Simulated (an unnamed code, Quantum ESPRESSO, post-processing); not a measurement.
Some values are withheld and marked by numbers in brackets.

```json
{"subject": "Ballistic transmission: Al(111) with one reversed stacking step (an intrinsic fault)", "lattice_ang": [[2.8567, 0.0, 0.0], [1.4284, 2.474, 0.0], [0.0, 0.0, 46.6499]], "atoms": [["Al", 0.0, 0.0, 0.0], ["Al", 0.3333, 0.3333, 0.05], ["Al", 0.6667, 0.6667, 0.1], ["Al", 0.0, 0.0, 0.15], ["Al", 0.3333, 0.3333, 0.2], ["Al", 0.6667, 0.6667, 0.25], ["Al", 0.0, 0.0, 0.3], ["Al", 0.3333, 0.3333, 0.35], ["Al", 0.6667, 0.6667, 0.4], ["Al", 0.3333, 0.3333, 0.45], ["Al", 0.6667, 0.6667, 0.5], ["Al", 0.0, 0.0, 0.55], ["Al", 0.3333, 0.3333, 0.6], ["Al", 0.6667, 0.6667, 0.65], ["Al", 0.0, 0.0, 0.7], ["Al", 0.3333, 0.3333, 0.75], ["Al", 0.6667, 0.6667, 0.8], ["Al", 0.0, 0.0, 0.85], ["Al", 0.3333, 0.3333, 0.9], ["Al", 0.6667, 0.6667, 0.95]], "method": "plane-wave DFT, PBE, GBRV ultrasoft pseudopotentials (and 2 further levels or steps)", "program": "Quantum ESPRESSO 7.5, the unnamed code and post-processing", "settings_of_one_run": "cutoff 40 Ry, smearing, Marzari-Vanderbilt smearing, smearing width 0.01 Ry, SCF threshold 1.00e-7 Ry, gbrv-pbe-1.5 potentials, 10×10×1 k-mesh, mpi ranks 2, pools 2, omp threads 1", "notes": "The geometry is as built, not relaxed, and the leads are short.", "results": {"conductance_by_pwcond_in_doubt": "[1]", "conductance_by_dft": "1.14 G₀"}}
```

Q: Give the missing entries.

[1] conductance by pwcond, in doubt (Al(111) with one reversed stacking step (an intrinsic fault)): 1.23 G₀. pwcond (PBE, GBRV ultrasoft) gives 1.23 G₀ and the unnamed code (PAW) 1.14 G₀ a cell at the Fermi level; the pwcond value is in doubt, since it shows channel counts that differ from the second code's on over 12 % of the mesh's weight.

Measured cost of this study's runs, whether or not they are used above (PBE, Al, 20 atoms), on shared hosts:

| program | run | k-mesh | cutoff | hardware | wall time |
| --- | --- | --- | --- | --- | --- |
| unnamed code | SCF and transmission | 10×10×1 | 420 eV | 2 threads of Arm Neoverse V1 | 19 s |

Each time is that of one step. Some steps read the files of earlier runs, which need not all be listed here.

[Logs are printed without paths, hosts, clocks, repeated set-up lines and the standing remarks that a program may print on its own settings, such as how far it seeks lower states.]

[Hosts, paths, dates, database ids (printed as entryN), source tags and the programs' standing remarks are cut or masked in the printed files.]

[Maps of the electrostatic potential energy from the unnamed code leave out the sawtooth potential of an applied field or a dipole correction, so their vacuum need not be flat; planar profiles and work functions include it.]
